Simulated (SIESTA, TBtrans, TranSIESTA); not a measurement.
# Transport through 5 atomic layers of Ge(001), Ge-terminated, between Au(100) leads (relaxed at zero bias, lead layers held), part 3 of 5

Aim: how much does the transmission of 5 atomic layers of Ge(001), Ge-terminated, between Au(100) leads (relaxed at zero bias, lead layers held) hang on the level of theory, and what does each level cost? The current runs along the third cell vector; the first and last atoms are layers of the leads.

SIESTA 5.4.2, TranSIESTA 5.4.2 and TBtrans 5.4.2; PBE, numerical atomic orbitals (DZP), PseudoDojo norm-conserving files converted to PSML; other levels are named step by step (the session's first sound run).

So far. Step 3 (The electrode): SIESTA lists orbital radii in bohr. The longest on the lead's atoms, 6.13 bohr, is 3.24 Å, so two such orbitals overlap up to 6.49 Å; the nearest atoms of layers two apart are 10.63 Å apart. The projectors of the pseudopotentials let the Hamiltonian reach a little farther than the overlap. Step 4 (The junction at zero bias, case PBE, DZP): The open region is not held to a fixed charge; it ends 0.062 electron over neutrality, which can shift levels.

### Step 5. T(E) at 0 V, case PBE, DZP

This step: PBE, numerical atomic orbitals (DZP), PseudoDojo norm-conserving files converted to PSML; open system by non-equilibrium Green functions (TBtrans 5.4.2).

With the Hamiltonian fixed, the transmission follows on an energy grid along the real axis; no further self-consistency is needed.

TBT.fdf reads:

```
TS.Voltage 0 eV
%block TBT.k
  12 0 0 0.0
  0 12 0 0.0
  0 0 1 0.0
%endblock TBT.k
%block TBT.Contour.line
  from -1.02 eV to 1.02 eV
  delta 0.04 eV
  method mid-rule
%endblock TBT.Contour.line
TBT.T.Bulk true
TBT.DOS.Gf true
TBT.T.Eig 0
TBT.Elecs.Eta 0.0001 eV
%include DEV.fdf
```

On the command line:

```
$ OMP_NUM_THREADS=1 mpirun -n 4 tbtrans TBT.fdf > dzp.tbt0.out
```

Output:

```text
[set-up: chosen lines alone; mixer, timer, moment and ruler lines and repeats of a warning are left out throughout]
                           *  WELCOME TO TBtrans  *
reinit: Reading from file TBT.fdf
reinit: System Label: DEV
tbt: Number of transport k-points = 74
tbt: Electronic temperature (reference)             =  300.0000 K
tbt: No applied bias
tbt:           >> Electrodes <<
tbt: >> Left
tbt:   Chemical shift                               =    0.000000 eV
tbt:   Electronic temperature                       =  300.000000 K
tbt:   Electrode self-energy imaginary Eta          =  0.1000E-03 eV
tbt: >> Right
tbt:   Chemical shift                               =    0.000000 eV
tbt:   Electronic temperature                       =  300.000000 K
tbt:   Electrode self-energy imaginary Eta          =  0.1000E-03 eV
ts:              >> TBtrans contour <<
 Left principal cell is perfect!
 Right principal cell is perfect!
Region (15): [A]-device
  [ 9 -- 23 ]
  [ 1 -- 8 ]
  [ 9 -- 14 ]
  [ 24 -- 31 ]
  [ 17 -- 23 ]
Region (3): [TRI] device region
tbt: [memory] sum of electrode and sparse: 9.768 MB
tbt: Estimated file size of DEV.TBT.nc: 8.460 MB
[...]
Currents (ensure entire Fermi function window):
Left -> Right, V [V] / I [A]:  0.00000     V /  0.00000     A
Left -> Right, V [V] / P [W]:  0.00000     V /  0.00000     W
```

Elapsed: 6.5 min, on 4 MPI ranks of Arm Neoverse V1, shared host; peak memory 0.22 GiB.

This step gave:

```yaml
transmission_at_the_fermi_level: 0.6320
open_channels_of_the_lead: 1.923
conductance: 0.6304 G₀
conductance_per_area: 2.81e14 S/m²
```

One spin. Transmission against energy, zero at the Fermi level:

energy (eV), transmission and a bar from the least value:
```
   -1.000      0.567 ######
   -0.920      0.590 #########
   -0.800      0.567 #######
   -0.720      0.511 
   -0.600      0.546 ####
   -0.520      0.583 ########
   -0.440      0.603 ###########
   -0.320      0.644 ###############
   -0.280      0.667 ##################
   -0.240      0.653 ################
   -0.160      0.616 ############
   -0.040      0.633 ##############
    0.000      0.632 ##############
    0.040      0.629 ##############
    0.160      0.643 ###############
    0.240      0.662 #################
    0.320      0.693 #####################
    0.440      0.689 #####################
    0.520      0.694 #####################
    0.600      0.737 ##########################
    0.720      0.754 ############################
    0.800      0.770 ##############################
    0.920      0.767 ##############################
    1.000      0.741 ###########################
```

At the mean Fermi level; k in fractions of b1, b2. Transmission by k, the first 40 of 74 rows:

| k1 | k2 | weight | t |
| --- | --- | --- | --- |
| -0.4167 | 0 | 0.01389 | 1.617 |
| -0.3333 | 0 | 0.01389 | 1.425 |
| -0.25 | 0 | 0.01389 | 1.218 |
| -0.1667 | 0 | 0.01389 | 1.085 |
| -0.08333 | 0 | 0.01389 | 0.4559 |
| 0 | 0 | 0.006944 | 0.3647 |
| 0.5 | 0 | 0.006944 | 1.727 |
| -0.4167 | 0.08333 | 0.01389 | 1.126 |
| -0.3333 | 0.08333 | 0.01389 | 1.19 |
| -0.25 | 0.08333 | 0.01389 | 1.258 |
| -0.1667 | 0.08333 | 0.01389 | 0.7827 |
| -0.08333 | 0.08333 | 0.01389 | 0.9892 |
| 0 | 0.08333 | 0.01389 | 0.4249 |
| 0.08333 | 0.08333 | 0.01389 | 0.9892 |
| 0.1667 | 0.08333 | 0.01389 | 0.7827 |
| 0.25 | 0.08333 | 0.01389 | 1.258 |
| 0.3333 | 0.08333 | 0.01389 | 1.19 |
| 0.4167 | 0.08333 | 0.01389 | 1.126 |
| 0.5 | 0.08333 | 0.01389 | 1.163 |
| -0.4167 | 0.1667 | 0.01389 | 0.3051 |
| -0.3333 | 0.1667 | 0.01389 | 0.4225 |
| -0.25 | 0.1667 | 0.01389 | 0.3608 |
| -0.1667 | 0.1667 | 0.01389 | 0.4292 |
| -0.08333 | 0.1667 | 0.01389 | 0.8828 |
| 0 | 0.1667 | 0.01389 | 1.016 |
| 0.08333 | 0.1667 | 0.01389 | 0.8828 |
| 0.1667 | 0.1667 | 0.01389 | 0.4292 |
| 0.25 | 0.1667 | 0.01389 | 0.3608 |
| 0.3333 | 0.1667 | 0.01389 | 0.4225 |
| 0.4167 | 0.1667 | 0.01389 | 0.3051 |
| 0.5 | 0.1667 | 0.01389 | 0.2867 |
| -0.4167 | 0.25 | 0.01389 | 0.372 |
| -0.3333 | 0.25 | 0.01389 | 0.1896 |
| -0.25 | 0.25 | 0.01389 | 4.38e-4 |
| -0.1667 | 0.25 | 0.01389 | 0.2974 |
| -0.08333 | 0.25 | 0.01389 | 1.197 |
| 0 | 0.25 | 0.01389 | 1.222 |
| 0.08333 | 0.25 | 0.01389 | 1.197 |
| 0.1667 | 0.25 | 0.01389 | 0.2974 |
| 0.25 | 0.25 | 0.01389 | 4.38e-4 |

Mulliken DOS an atom, one spin over height of the atomic layer and energy from the Fermi level.

Ten even steps from '_' (0.11 states/eV) to '@' (0.37 states/eV), each cell a mean:
```
....--::..::--____..
..__--......--......
....--......--......
....--......--..__..
....--..__..--..__..
....--..__..--..__..
::..--______--....::
....--______--......
....::______::......
....::______::..__..
..__..______..____..
......______..____..
....::______::......
==**%%::::::@@**--..
::**@@::::::@@**----
......______........
......______....____
......______::......
..::::..__..--::....
::::--..__..--::....
::::--..__--==::....
--..::..__..--::::::
```
Columns: height of the atomic layer (Å) from 9.30 to 24.6 (not evenly spaced); rows upwards: energy from the Fermi level (eV) from -1 to 1.

One spin. The open channels of the lead by energy, zero at the Fermi level:

energy (eV), open channels of the lead and a bar from the least value:
```
   -1.000       1.62 ###
   -0.960       1.62 ###
   -0.880       1.56 
   -0.840       1.62 ###
   -0.800       1.62 ###
   -0.720       1.67 ######
   -0.680       1.67 ######
   -0.640       1.70 #######
   -0.560       1.70 #######
   -0.520       1.76 ##########
   -0.440       1.78 ###########
   -0.400       1.78 ###########
   -0.360       1.78 ###########
   -0.280       1.81 #############
   -0.240       1.81 #############
   -0.200       1.81 #############
   -0.120       1.87 ################
   -0.080       1.92 ###################
   -0.040       1.92 ###################
    0.000       1.92 ###################
    0.040       1.92 ###################
    0.080       1.87 ################
    0.120       1.87 ################
    0.200       1.92 ###################
    0.240       1.92 ###################
    0.280       1.92 ###################
    0.360       1.98 #####################
    0.400       1.98 #####################
    0.440       1.98 #####################
    0.520       1.92 ###################
    0.560       1.98 #####################
    0.640       1.98 #####################
    0.680       1.98 #####################
    0.720       2.01 #######################
    0.800       2.06 ##########################
    0.840       2.06 ##########################
    0.880       2.06 ##########################
    0.960       2.09 ###########################
    1.000       2.15 ##############################
```

One spin; device region. Density of states, device against energy, zero at the Fermi level; read off at these points:

| energy (eV) | density of states, device (states/eV) |
| --- | --- |
| -1.000 | 2.53 |
| -0.960 | 2.44 |
| -0.920 | 2.65 |
| -0.880 | 2.48 |
| -0.840 | 2.23 |
| -0.800 | 2.40 |
| -0.720 | 2.40 |
| -0.680 | 2.33 |
| -0.640 | 2.21 |
| -0.560 | 2.01 |
| -0.520 | 1.98 |
| -0.440 | 2.09 |
| -0.400 | 2.06 |
| -0.360 | 2.16 |
| -0.280 | 7.75 |
| -0.240 | 2.23 |
| -0.200 | 2.60 |
| -0.120 | 2.10 |
| -0.080 | 2.07 |
| -0.040 | 2.06 |
| 0.000 | 2.05 |
| 0.040 | 2.06 |
| 0.080 | 1.99 |
| 0.120 | 2.01 |
| 0.200 | 2.10 |
| 0.240 | 2.21 |
| 0.280 | 2.22 |
| 0.360 | 2.35 |
| 0.400 | 2.38 |
| 0.440 | 2.47 |
| 0.520 | 2.15 |
| 0.560 | 2.26 |
| 0.640 | 2.24 |
| 0.680 | 2.25 |
| 0.720 | 2.26 |
| 0.800 | 2.24 |
| 0.840 | 2.22 |
| 0.880 | 2.22 |
| 0.960 | 2.26 |
| 1.000 | 2.30 |

The conductance is 0.630 G0. By hand: With G0 = 2e²/h = 77.48 µS, G = 0.630 × 77.48 µS = 48.8 µS, a resistance of 20.5 kΩ a cell. Per area that is a resistance of 0.00356 Ω µm², or 2.39 fΩ m² once the contact resistance of the lead's 1.916 channels (thermal mean) is taken off.

### Step 6. The junction at zero bias, case functional LDA

This step: LDA, numerical atomic orbitals (DZP), PseudoDojo norm-conserving files converted to PSML; open system by non-equilibrium Green functions (TranSIESTA 5.4.2).

Changed here: functional LDA. The functional moves the levels of the channel against the Fermi level. The electrode was run again at this level first.

DEV.fdf reads:

```
SystemLabel DEV
NumberOfAtoms 31
NumberOfSpecies 2
%block ChemicalSpeciesLabel
  1 79 Au
  2 32 Ge
%endblock ChemicalSpeciesLabel
LatticeConstant 1.0 Ang
%block LatticeVectors
  4.170000 0.000000 0.000000
  0.000000 4.170000 0.000000
  0.000000 0.000000 33.895206
%endblock LatticeVectors
AtomicCoordinatesFormat Ang
%block AtomicCoordinatesAndAtomicSpecies
  0.000000 0.000000 1.042500 1
  2.085000 2.085000 1.042500 1
  2.085000 0.000000 3.127500 1
  0.000000 2.085000 3.127500 1
  0.000000 0.000000 5.212500 1
  2.085000 2.085000 5.212500 1
  2.085000 0.000000 7.297500 1
  0.000000 2.085000 7.297500 1
  -0.000000 -0.000000 9.309218 1
  2.085000 2.085000 9.289566 1
  2.085000 0.000000 11.233937 1
  -0.000000 2.085000 11.454477 1
  0.000000 0.000000 13.006422 2
  2.085000 -0.000000 14.480482 2
  2.085000 2.085000 15.906889 2
  0.000000 2.085000 17.335949 2
  0.000000 0.000000 18.818758 2
  2.085000 0.000000 20.378970 1
  -0.000000 2.085000 20.611392 1
  0.000000 0.000000 22.548599 1
  2.085000 2.085000 22.572477 1
  2.085000 -0.000000 24.578818 1
  -0.000000 2.085000 24.578402 1
  0.000000 0.000000 26.597706 1
  2.085000 2.085000 26.597706 1
  2.085000 0.000000 28.682706 1
  0.000000 2.085000 28.682706 1
  0.000000 0.000000 30.767706 1
  2.085000 2.085000 30.767706 1
  2.085000 0.000000 32.852706 1
  0.000000 2.085000 32.852706 1
%endblock AtomicCoordinatesAndAtomicSpecies
XC.Functional LDA
XC.Authors PW92
PAO.BasisSize DZP
PAO.EnergyShift 0.01 Ry
PAO.SplitNorm 0.15
Mesh.Cutoff 300 Ry
ElectronicTemperature 300 K
Spin non-polarized
MaxSCFIterations 200
SCF.MustConverge true
SCF.DM.Tolerance 0.002
SCF.H.Tolerance 0.03 eV
TS.SCF.DM.Tolerance 0.0001
TS.SCF.H.Tolerance 2.205e-04 Ry
SCF.Mixer.Method Pulay
SCF.Mixer.Weight 0.05
SCF.Mixer.History 10
WriteMullikenPop 1
%block kgrid.MonkhorstPack
  6 0 0 0.0
  0 6 0 0.0
  0 0 2 0.0
%endblock kgrid.MonkhorstPack
%block TS.Elecs
  Left
  Right
%endblock TS.Elecs
%block TS.Elec.Left
  HS ELEC.TSHS
  DM-init bulk
  chemical-potential Left
  semi-inf-direction -A3
  electrode-position 1
  bulk true
  Eta 0.0001 eV
  Out-of-core true
  tbt.Out-of-core false
%endblock TS.Elec.Left
%block TS.Elec.Right
  HS ELEC.TSHS
  DM-init bulk
  chemical-potential Right
  semi-inf-direction +A3
  electrode-position end -1
  bulk true
  Eta 0.0001 eV
  Out-of-core true
  tbt.Out-of-core false
%endblock TS.Elec.Right
%block TS.ChemPots
  Left
  Right
%endblock TS.ChemPots
%block TS.ChemPot.Left
  mu V/2
  contour.eq
    begin
      C-Left
      T-Left
    end
%endblock TS.ChemPot.Left
%block TS.Contour.C-Left
  part circle
  from -130.0 eV + V/2 to -10 kT + V/2
  points 40
  method g-legendre
%endblock TS.Contour.C-Left
%block TS.Contour.T-Left
  part tail
  from prev to inf
  points 10
  method g-fermi
%endblock TS.Contour.T-Left
%block TS.ChemPot.Right
  mu -V/2
  contour.eq
    begin
      C-Right
      T-Right
    end
%endblock TS.ChemPot.Right
%block TS.Contour.C-Right
  part circle
  from -130.0 eV - V/2 to -10 kT - V/2
  points 40
  method g-legendre
%endblock TS.Contour.C-Right
%block TS.Contour.T-Right
  part tail
  from prev to inf
  points 10
  method g-fermi
%endblock TS.Contour.T-Right
TS.Elecs.Neglect.Principal true
TS.Contours.Eq.Pole 2.5 eV
%block TS.Contours.nEq
  neq
%endblock TS.Contours.nEq
%block TS.Contour.nEq.neq
  part line
  from -|V|/2 - 5 kT to |V|/2 + 5 kT
  delta 0.02 eV
  method mid-rule
%endblock TS.Contour.nEq.neq
Diag.ParallelOverK true
SaveElectrostaticPotential true
DM.UseSaveDM true
SolutionMethod transiesta
TS.Voltage 0 eV
TS.SCF.dQ.Converge false
TS.Contours.nEq.Eta 0.005 eV
```

On the command line:

```
$ OMP_NUM_THREADS=1 mpirun -n 4 siesta DEV.fdf > lda.scf0.out
```

Output:

```text
[...]
initatomlists: Number of atoms, orbitals, and projectors:     31   584   740
siesta: k-grid: Number of k-points = 46
ts: Voltage                                         =    0.0000 Volts
Attempting to read DM, EDM from TSDE file... Failed...
Attempting to read DM from file... Failed...
InitMesh: MESH = 48 x 48 x 360 = 829440
[...]
iscf     Eharris(eV)        E_KS(eV)     FreeEng(eV)     dDmax    Ef(eV) dHmax(eV)
[...]
ts-scf:   13  -135904.002861  -135903.221076  -135903.221076  0.013362 -2.686893  0.127575
[...]
ts-scf:   15  -135903.368432  -135903.343536  -135903.343536  0.000516 -2.686893  0.004905
ts-q:   258.817   150.816     1.212   150.816     1.216  0.615E-01
ts-scf:   16  -135903.335400  -135903.339498  -135903.339498  0.000061 -2.686893  0.001465
[...]
SCF Convergence by DM+H criterion
max |DM_out - DM_in|         :     0.0000609953
max |H_out - H_in|      (eV) :     0.0014652581
     Q(TS) - Q(dev)          :     0.0614718218
SCF cycle converged after 16 iterations
Total charge                  [Q]  :    564.06147
Excess charge                [dQ]  :  6.14718E-02
siesta:         Total = -116494.453741
siesta:         Fermi =      -2.686893
Job completed
```

It took 6.9 min on 4 MPI ranks; peak memory 1.2 GiB.

The open region is not held to a fixed charge; it ends 0.061 electron over neutrality, which can shift levels. The largest force on an atom between the electrode layers and over 3 Å from them is 0.43 eV/Å.

### Step 7. Transmission at zero bias, case functional LDA

This step: LDA, numerical atomic orbitals (DZP), PseudoDojo norm-conserving files converted to PSML; open system by non-equilibrium Green functions (TBtrans 5.4.2).

TBT.fdf is that of step 5.

On the command line:

```
$ OMP_NUM_THREADS=1 mpirun -n 4 tbtrans TBT.fdf > lda.tbt0.out
```

Output:

```text
[set-up: chosen lines alone; mixer, timer, moment and ruler lines and repeats of a warning are left out throughout]
                           *  WELCOME TO TBtrans  *
reinit: Reading from file TBT.fdf
reinit: System Label: DEV
tbt: Number of transport k-points = 74
tbt: Electronic temperature (reference)             =  300.0000 K
tbt: No applied bias
tbt:           >> Electrodes <<
tbt: >> Left
tbt:   Chemical shift                               =    0.000000 eV
tbt:   Electronic temperature                       =  300.000000 K
[...]
tbt:   Electronic temperature                       =  300.000000 K
tbt:   Electrode self-energy imaginary Eta          =  0.1000E-03 eV
ts:              >> TBtrans contour <<
 Left principal cell is perfect!
 Right principal cell is perfect!
Region (15): [A]-device
  [ 9 -- 23 ]
  [ 1 -- 8 ]
  [ 9 -- 14 ]
  [ 24 -- 31 ]
  [ 17 -- 23 ]
Region (3): [TRI] device region
tbt: [memory] sum of electrode and sparse: 9.699 MB
tbt: Estimated file size of DEV.TBT.nc: 8.460 MB
[...]
Currents (ensure entire Fermi function window):
Left -> Right, V [V] / I [A]:  0.00000     V /  0.00000     A
Left -> Right, V [V] / P [W]:  0.00000     V /  0.00000     W
```

It took 6.5 min on 4 MPI ranks; peak memory 0.22 GiB.

One spin. Table of transmission by energy, zero at the Fermi level:

energy (eV), transmission and a bar from the least value:
```
   -1.000      0.550 ##
   -0.920      0.603 ########
   -0.880      0.590 #######
   -0.800      0.590 #######
   -0.720      0.536 
   -0.640      0.535 
   -0.600      0.560 ###
   -0.520      0.598 ########
   -0.440      0.622 ###########
   -0.360      0.641 #############
   -0.320      0.653 ##############
   -0.240      0.662 ################
   -0.160      0.619 ##########
   -0.120      0.650 ##############
   -0.040      0.655 ###############
    0.000      0.651 ##############
    0.040      0.648 ##############
    0.120      0.644 #############
    0.160      0.657 ###############
    0.240      0.673 #################
    0.320      0.705 #####################
    0.360      0.707 #####################
    0.440      0.695 ####################
    0.520      0.729 ########################
    0.600      0.749 ##########################
    0.640      0.757 ###########################
    0.720      0.768 #############################
    0.800      0.780 ##############################
    0.880      0.780 ##############################
    0.920      0.779 ##############################
    1.000      0.753 ###########################
```

The conductance is 0.651 G0, 3.2 % over that of the case PBE, DZP. Per area that is a resistance of 0.00345 Ω µm², or 2.27 fΩ m² once the contact resistance of the lead's 1.908 channels (thermal mean) is taken off.

### Step 8. Self-consistent junction, 0 V, case basis TZP

This step: PBE, numerical atomic orbitals (TZP), PseudoDojo norm-conserving files converted to PSML; open system by non-equilibrium Green functions (TranSIESTA 5.4.2).

Changed here: basis TZP. A smaller basis is cheaper as a rule and a larger one more complete; the conductance shows what that is worth. The electrode was run again at this level first.

DEV.fdf, as its differences from that of step 6:

```diff
@@ -47,5 +47,5 @@
 %endblock AtomicCoordinatesAndAtomicSpecies
-XC.Functional LDA
-XC.Authors PW92
-PAO.BasisSize DZP
+XC.Functional GGA
+XC.Authors PBE
+PAO.BasisSize TZP
 PAO.EnergyShift 0.01 Ry
```

On the command line:

```
$ OMP_NUM_THREADS=1 mpirun -n 4 siesta DEV.fdf > tzp.scf0.out
```

Output:

```text
[...]
initatomlists: Number of atoms, orbitals, and projectors:     31   760   740
siesta: k-grid: Number of k-points = 46
ts: Voltage                                         =    0.0000 Volts
Attempting to read DM, EDM from TSDE file... Failed...
Attempting to read DM from file... Failed...
InitMesh: MESH = 48 x 48 x 360 = 829440
[...]
iscf     Eharris(eV)        E_KS(eV)     FreeEng(eV)     dDmax    Ef(eV) dHmax(eV)
[...]
ts-scf:   19  -136512.313822  -136512.271477  -136512.271477  0.000495 -2.270127  0.005842
[...]
ts-scf:   21  -136512.248105  -136512.260176  -136512.260176  0.000133 -2.270127  0.002524
ts-q:   258.791   150.722     1.262   150.722     1.280  0.553E-01
ts-scf:   22  -136512.266816  -136512.263476  -136512.263476  0.000048 -2.270127  0.000461
[...]
SCF Convergence by DM+H criterion
max |DM_out - DM_in|         :     0.0000483355
max |H_out - H_in|      (eV) :     0.0004611279
     Q(TS) - Q(dev)          :     0.0552562323
SCF cycle converged after 22 iterations
Total charge                  [Q]  :    564.05526
Excess charge                [dQ]  :  5.52562E-02
siesta:         Total = -116964.789778
siesta:         Fermi =      -2.270127
Job completed
```

The job ended after 17 min (4 MPI ranks; peak memory 1.5 GiB).

The open region is not held to a fixed charge; it ends 0.055 electron over neutrality, which can shift levels.

### Step 9. Transmission at zero bias, case basis TZP

This step: PBE, numerical atomic orbitals (TZP), PseudoDojo norm-conserving files converted to PSML; open system by non-equilibrium Green functions (TBtrans 5.4.2).

TBT.fdf is that of step 7.

On the command line:

```
$ OMP_NUM_THREADS=1 mpirun -n 4 tbtrans TBT.fdf > tzp.tbt0.out
```

Output:

```text
[set-up: chosen lines alone; mixer, timer, moment and ruler lines and repeats of a warning are left out throughout]
                           *  WELCOME TO TBtrans  *
reinit: Reading from file TBT.fdf
reinit: System Label: DEV
tbt: Number of transport k-points = 74
tbt: Electronic temperature (reference)             =  300.0000 K
tbt: No applied bias
tbt:           >> Electrodes <<
tbt: >> Left
tbt:   Chemical shift                               =    0.000000 eV
tbt:   Electronic temperature                       =  300.000000 K
[...]
tbt:   Electronic temperature                       =  300.000000 K
tbt:   Electrode self-energy imaginary Eta          =  0.1000E-03 eV
ts:              >> TBtrans contour <<
 Left principal cell is perfect!
 Right principal cell is perfect!
Region (15): [A]-device
  [ 9 -- 23 ]
  [ 1 -- 8 ]
  [ 9 -- 14 ]
  [ 24 -- 31 ]
  [ 17 -- 23 ]
Region (3): [TRI] device region
tbt: [memory] sum of electrode and sparse: 15.887 MB
tbt: Estimated file size of DEV.TBT.nc: 10.995 MB
[...]
Currents (ensure entire Fermi function window):
Left -> Right, V [V] / I [A]:  0.00000     V /  0.00000     A
Left -> Right, V [V] / P [W]:  0.00000     V /  0.00000     W
```

It took 14 min on 4 MPI ranks; peak memory 0.26 GiB.

One spin. Table of transmission by energy, zero at the Fermi level:

| energy (eV) | transmission |
| --- | --- |
| -1.000 | 0.562 |
| -0.920 | 0.599 |
| -0.800 | 0.569 |
| -0.720 | 0.511 |
| -0.600 | 0.554 |
| -0.520 | 0.591 |
| -0.440 | 0.616 |
| -0.320 | 0.647 |
| -0.280 | 0.670 |
| -0.240 | 0.653 |
| -0.160 | 0.606 |
| -0.040 | 0.643 |
| 0.000 | 0.639 |
| 0.040 | 0.635 |
| 0.160 | 0.647 |
| 0.240 | 0.666 |
| 0.320 | 0.695 |
| 0.440 | 0.691 |
| 0.520 | 0.722 |
| 0.600 | 0.740 |
| 0.720 | 0.760 |
| 0.800 | 0.773 |
| 0.920 | 0.767 |
| 1.000 | 0.743 |

The conductance is 0.639 G0, 1.3 % over that of the case PBE, DZP. Per area that is a resistance of 0.00351 Ω µm², or 2.34 fΩ m² once the contact resistance of the lead's 1.917 channels (thermal mean) is taken off.

[end of part 3 of 5]

[Logs are printed without paths, hosts, clocks, repeated set-up lines and the standing remarks that a program may print on its own settings, such as how far it seeks lower states.]

[Hosts, paths, dates, database ids (printed as entryN), source tags and the programs' standing remarks are cut or masked in the printed files.]

[The hand estimate by Mott's formula is printed only where it lies within 25 % of the full integral.]
